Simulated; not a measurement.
**What other settings do to the phonons of TiSi (model cell, started as rocksalt type)**

Wanted: the effect of changed and faulty phonon settings on TiSi (model cell, started as rocksalt type).

Main program and level: unnamed code; DFT PBEsol, scalar-relativistic, plane waves, PAW.

Most raw output is cut from this account.

The structure was built from a prototype and need not be the compound's stable phase.

## (1) The starting structure

It takes space group Fm-3m (No. 225, cubic). The conventional cell has a = 5.037 Å, b = 5.037 Å, c = 5.037 Å, α = 90.00°, β = 90.00°, γ = 90.00°. Nearest to Ti lie 6 Si at 2.52 Å. Nearest to Si lie 6 Ti at 2.52 Å. Farther neighbours are not listed.

## (2) Zone-centre response

The cell comes from relaxations at this level that are not shown. The zone centre comes first: it holds the modes that light can see, as far as symmetry allows. No field response is asked, since the mesh shows no gap.

Input file input.yaml:

```yaml
crystal:
  lattice:
    - [0.0, 2.5186572446, 2.5186572446]
    - [2.5186572446, 0.0, 2.5186572446]
    - [2.5186572446, 2.5186572446, 0.0]
  atoms:
    - { symbol: Ti, position: [0.0, 0.0, 0.0] }
    - { symbol: Si, position: [0.5, 0.5, 0.5] }
kpoints:
  mp_grid: { grid: [12, 12, 12] }
hamiltonian:
  xc: pbesol
scf:
  occupations: { method: methfessel_paxton, width: 0.15 }
output:
  eigenvalues: true
phonons:
  method: dfpt
```

Command:

```sh
dft run input.yaml --threads 4 --pin off --max-ram 7168MiB --backend cpu --events-out ev --progress --plain --runs-dir out
```

The job ended after 4.4 s (4 threads of AMD EPYC 7R43, shared host; peak memory 0.53 GiB; 15 s of CPU time).

This step gave:

```yaml
volume_per_atom: 15.98 Å³
gap_on_the_k_mesh: 0 eV
sum_rule_residual_before_enforcement: 1.22e-5 eV/Å²
point_group: m-3m
highest_optical_mode_at_the_zone_centre_no_lo_to_term: 410.9 cm⁻¹
lowest_optical_zone_centre_mode: 410.9 cm⁻¹
```

Patterns of degenerate modes are one choice out of their space. Modes at Γ, with each element's share of the kinetic energy:

```csv
mode,frequency (cm⁻¹),symmetry,Ti %,Si %
1,0.0,acoustic,63,37
2,0.0,acoustic,63,37
3,0.0,acoustic,63,37
4,410.9,T1u,37,63
5,410.9,T1u,37,63
6,410.9,T1u,37,63
```

Displacements in mode 6 (410.9 cm⁻¹), the largest set to 1:
```
Ti1  0.00  0.00 -0.59
Si2  0.00  0.00  1.00
```

Before it was imposed, the acoustic sum rule was missed by 1.2e-5 eV/Å². Small misses are needed for a sound result but don't prove that mesh and cutoff are converged. The lowest optical mode is real, 411 cm⁻¹.

## (3) Phonons on a q mesh

Stability and thermal properties need the whole zone. Linear response on a 4×4×4 q mesh gives force constants as far as a supercell of that size would.

input.yaml, as its differences from that of step 2:

```diff
@@ -18 +18,8 @@
   method: dfpt
+  qmesh: [4, 4, 4]
+  temperatures: { t_max: 1000, t_step: 50 }
+  qpath:
+    path:
+      - [[0.0, 0.0, 0.0], [0.5, 0.0, 0.5], [0.625, 0.25, 0.625]]
+      - [[0.375, 0.375, 0.75], [0.0, 0.0, 0.0], [0.5, 0.5, 0.5], [0.5, 0.25, 0.75], [0.5, 0.0, 0.5]]
+    npoints: 10
```

Wall time 1.8 min (4 threads); peak memory 1.7 GiB; 6.8 min of CPU time.

This step gave:

| Property | Result |
| --- | --- |
| sum-rule residual before enforcement | 1.40e-5 eV/Å² |
| lowest frequency on the path | 0 cm⁻¹ |
| highest frequency on the path or at a solved wavevector | 410.9 cm⁻¹ |
| mean frequency | 274.5 cm⁻¹ |
| Debye temperature (second moment) | 545 K |
| logarithmic mean frequency | 250.1 cm⁻¹ |
| lowest mode on the q mesh (acoustic modes at Γ apart) | 79.93 cm⁻¹ |
| zero-point energy per atom | 51.04 meV |
| heat capacity at 300 K | 21.33 J/(mol atoms K) |
| vibrational entropy at 300 K | 22.33 J/(mol atoms K) |
| edges of the widest gap between branches, on path and mesh | 294.3, 321.7 cm⁻¹ |

Frequencies (cm⁻¹) solved at each irreducible wavevector; negative means imaginary. Frequencies by wavevector, by row:

```csv
q in reciprocal lattice units,star,mode 1,mode 2,mode 3,mode 4,mode 5,mode 6
0 0 0,1,0,0,0,410.9,410.9,410.9
0 0 0.25,8,138.7,138.7,174,379.9,379.9,393.2
0 0 -0.5,4,241,241,294.3,322.9,322.9,349.5
0 0.25 0.25,6,79.9,79.9,247,332.9,396.9,396.9
0 0.25 -0.5,24,186.9,187.3,208.6,359.7,360.6,383.2
0 0.25 -0.25,12,98.4,237.3,274.1,330.1,344.9,394.3
0 -0.5 -0.5,3,117.7,122.4,122.4,369.2,381,381
0.25 -0.5 -0.25,6,130.1,130.1,264.4,338.5,384.2,384.2
```

Symmetry leaves 8 wavevectors to solve. The lowest mode among them, the acoustic zeros apart, lies at q = (0, 0.25, 0.25) and is real, 79.9 cm⁻¹.

## (4) Test: Raman on, field off

The change under test: Raman on, field off. Against the base run the input also has no q mesh and a cap on SCF iterations.

input.yaml, the sections that differ from step 3:

```yaml
scf:
  occupations: { method: methfessel_paxton, width: 0.15 }
  max_iter: 70
phonons:
  method: dfpt
  raman: true
  dielectric: false
# crystal, kpoints, hamiltonian, output: as in step 3
```

Elapsed: 0.05 s, on 4 threads; peak memory 0.042 GiB.

The input was rejected at the start.

The program's message: “Error: invalid value for `phonons.raman`: set without dielectric: true under method: dfpt — Raman tensors are formed of the response to a field; remove raman, or set dielectric: true”

The fault put into the input: Raman tensors without the field response.

## (5) Test: cold smearing 0.2 eV

The change under test: cold smearing 0.2 eV. Smearing changes how the states near the Fermi level or the gap screen a displacement. Against the base run the input also has a 2×2×2 q mesh.

input.yaml, the sections that differ from step 4:

```yaml
scf:
  occupations: { method: cold, width: 0.2 }
phonons:
  method: dfpt
  qmesh: [2, 2, 2]
  temperatures: { t_max: 1000, t_step: 50 }
  qpath:
    path:
      - [[0.0, 0.0, 0.0], [0.5, 0.0, 0.5], [0.625, 0.25, 0.625]]
      - [[0.375, 0.375, 0.75], [0.0, 0.0, 0.0], [0.5, 0.5, 0.5], [0.5, 0.25, 0.75], [0.5, 0.0, 0.5]]
    npoints: 10
# crystal, kpoints, hamiltonian, output: as in step 4
```

The job ended after 18 s (4 threads; peak memory 0.8 GiB).

Numbers from this step:

```
sum-rule residual before enforcement                       : 1.34e-5 eV/Å²
highest frequency on the path or at a solved wavevector    : 410.6 cm⁻¹
mean frequency                                             : 273.8 cm⁻¹
Debye temperature (second moment)                          : 541 K
logarithmic mean frequency                                 : 252.6 cm⁻¹
highest optical mode at the zone centre (no LO-TO term)    : 410.6 cm⁻¹
lowest optical zone-centre mode                            : 410.6 cm⁻¹
lowest mode on the q mesh (acoustic modes at Γ apart)      : 120.1 cm⁻¹
zero-point energy per atom                                 : 50.91 meV
heat capacity at 300 K                                     : 21.38 J/(mol atoms K)
vibrational entropy at 300 K                               : 22.06 J/(mol atoms K)
edges of the widest gap between branches, on path and mesh : 294.3, 317.7 cm⁻¹
```

Frequencies (cm⁻¹) solved at each irreducible wavevector; negative means imaginary. Frequencies by wavevector, by row:

```csv
q in reciprocal lattice units,star,mode 1,mode 2,mode 3,mode 4,mode 5,mode 6
0 0 0,1,0,0,0,410.6,410.6,410.6
0 0 -0.5,4,241.1,241.1,294.3,322.9,322.9,349.8
0 -0.5 -0.5,3,120.1,124.2,124.2,371.2,382.1,382.1
```

Patterns of degenerate modes are one choice out of their space. Modes at Γ, with each element's share of the kinetic energy:

```csv
mode,frequency (cm⁻¹),symmetry,Ti %,Si %
1,0.0,acoustic,63,37
2,0.0,acoustic,63,37
3,0.0,acoustic,63,37
4,410.6,T1u,37,63
5,410.6,T1u,37,63
6,410.6,T1u,37,63
```

With cold smearing 0.2 eV the modes at Γ move by up to 0.4 cm⁻¹.

## (6) Test: a typed displacement of 0.03 Å

The change under test: a typed displacement of 0.03 Å. A short step drowns in force noise and a long one picks up anharmonic terms. Against the base run the input also has finite displacements, to which this key belongs, in place of linear response, in a 2×2×2 supercell.

input.yaml, as its differences from that of step 5:

```diff
@@ -13,3 +13,3 @@
 scf:
-  occupations: { method: cold, width: 0.2 }
+  occupations: { method: methfessel_paxton, width: 0.15 }
 output:
@@ -17,4 +17,4 @@
 phonons:
-  method: dfpt
-  qmesh: [2, 2, 2]
+  method: fd
+  supercell: [2, 2, 2]
   temperatures: { t_max: 1000, t_step: 50 }
@@ -25 +25,2 @@
     npoints: 10
+  amplitude: 0.03
```

Run time: 25 s. Hardware: 4 threads; peak memory 1.2 GiB.

Numbers from this step:

```
atoms in the supercell                                  : 16
sum-rule residual before enforcement                    : 7.38e-4 eV/Å²
highest frequency on the path or at a solved wavevector : 411.3 cm⁻¹
mean frequency                                          : 273.5 cm⁻¹
Debye temperature (second moment)                       : 540 K
logarithmic mean frequency                              : 252.2 cm⁻¹
highest optical mode at the zone centre (no LO-TO term) : 411.3 cm⁻¹
lowest optical zone-centre mode                         : 411.3 cm⁻¹
zero-point energy per atom                              : 50.86 meV
vibrational entropy at 300 K                            : 22.09 J/(mol atoms K)
```

Patterns of degenerate modes are one choice out of their space. Modes at Γ, with each element's share of the kinetic energy:

```csv
mode,frequency (cm⁻¹),symmetry,Ti %,Si %
1,0.0,acoustic,63,37
2,0.0,acoustic,63,37
3,0.0,acoustic,63,37
4,411.3,T1u,37,63
5,411.3,T1u,37,63
6,411.3,T1u,37,63
```

With finite displacements and a typed displacement of 0.03 Å in place of linear response, the modes at Γ move by up to 0.4 cm⁻¹.

## (7) Summary of results

```
highest optical mode at the zone centre (no LO-TO term), base                           : 411 cm⁻¹
lowest optical zone-centre mode, base                                                   : 411 cm⁻¹
highest optical mode at the zone centre (no LO-TO term), cold smearing 0.2 eV           : 411 cm⁻¹
lowest optical zone-centre mode, cold smearing 0.2 eV                                   : 411 cm⁻¹
highest optical mode at the zone centre (no LO-TO term), a typed displacement of 0.03 Å : 411 cm⁻¹
lowest optical zone-centre mode, a typed displacement of 0.03 Å                         : 411 cm⁻¹
```

With Raman on, field off the run was refused at the start: Raman tensors without the field response. With cold smearing 0.2 eV the modes at Γ move by up to 0.4 cm⁻¹. With finite displacements and a typed displacement of 0.03 Å in place of linear response, the modes at Γ move by up to 0.4 cm⁻¹. With no gap, or one that is small against the smearing, the frequencies hang on the k mesh and the smearing, most of all near Kohn anomalies. The starting cell was built on a prototype and not taken from a measurement, so the phase need not exist. These are harmonic frequencies at zero temperature: anharmonic shifts, linewidths and thermal expansion are left out.

[Logs are printed without paths, hosts, clocks, repeated set-up lines and the standing remarks that a program may print on its own settings, such as how far it seeks lower states.]

[Hosts, paths, dates, database ids (printed as entryN), source tags and the programs' standing remarks are cut or masked in the printed files.]
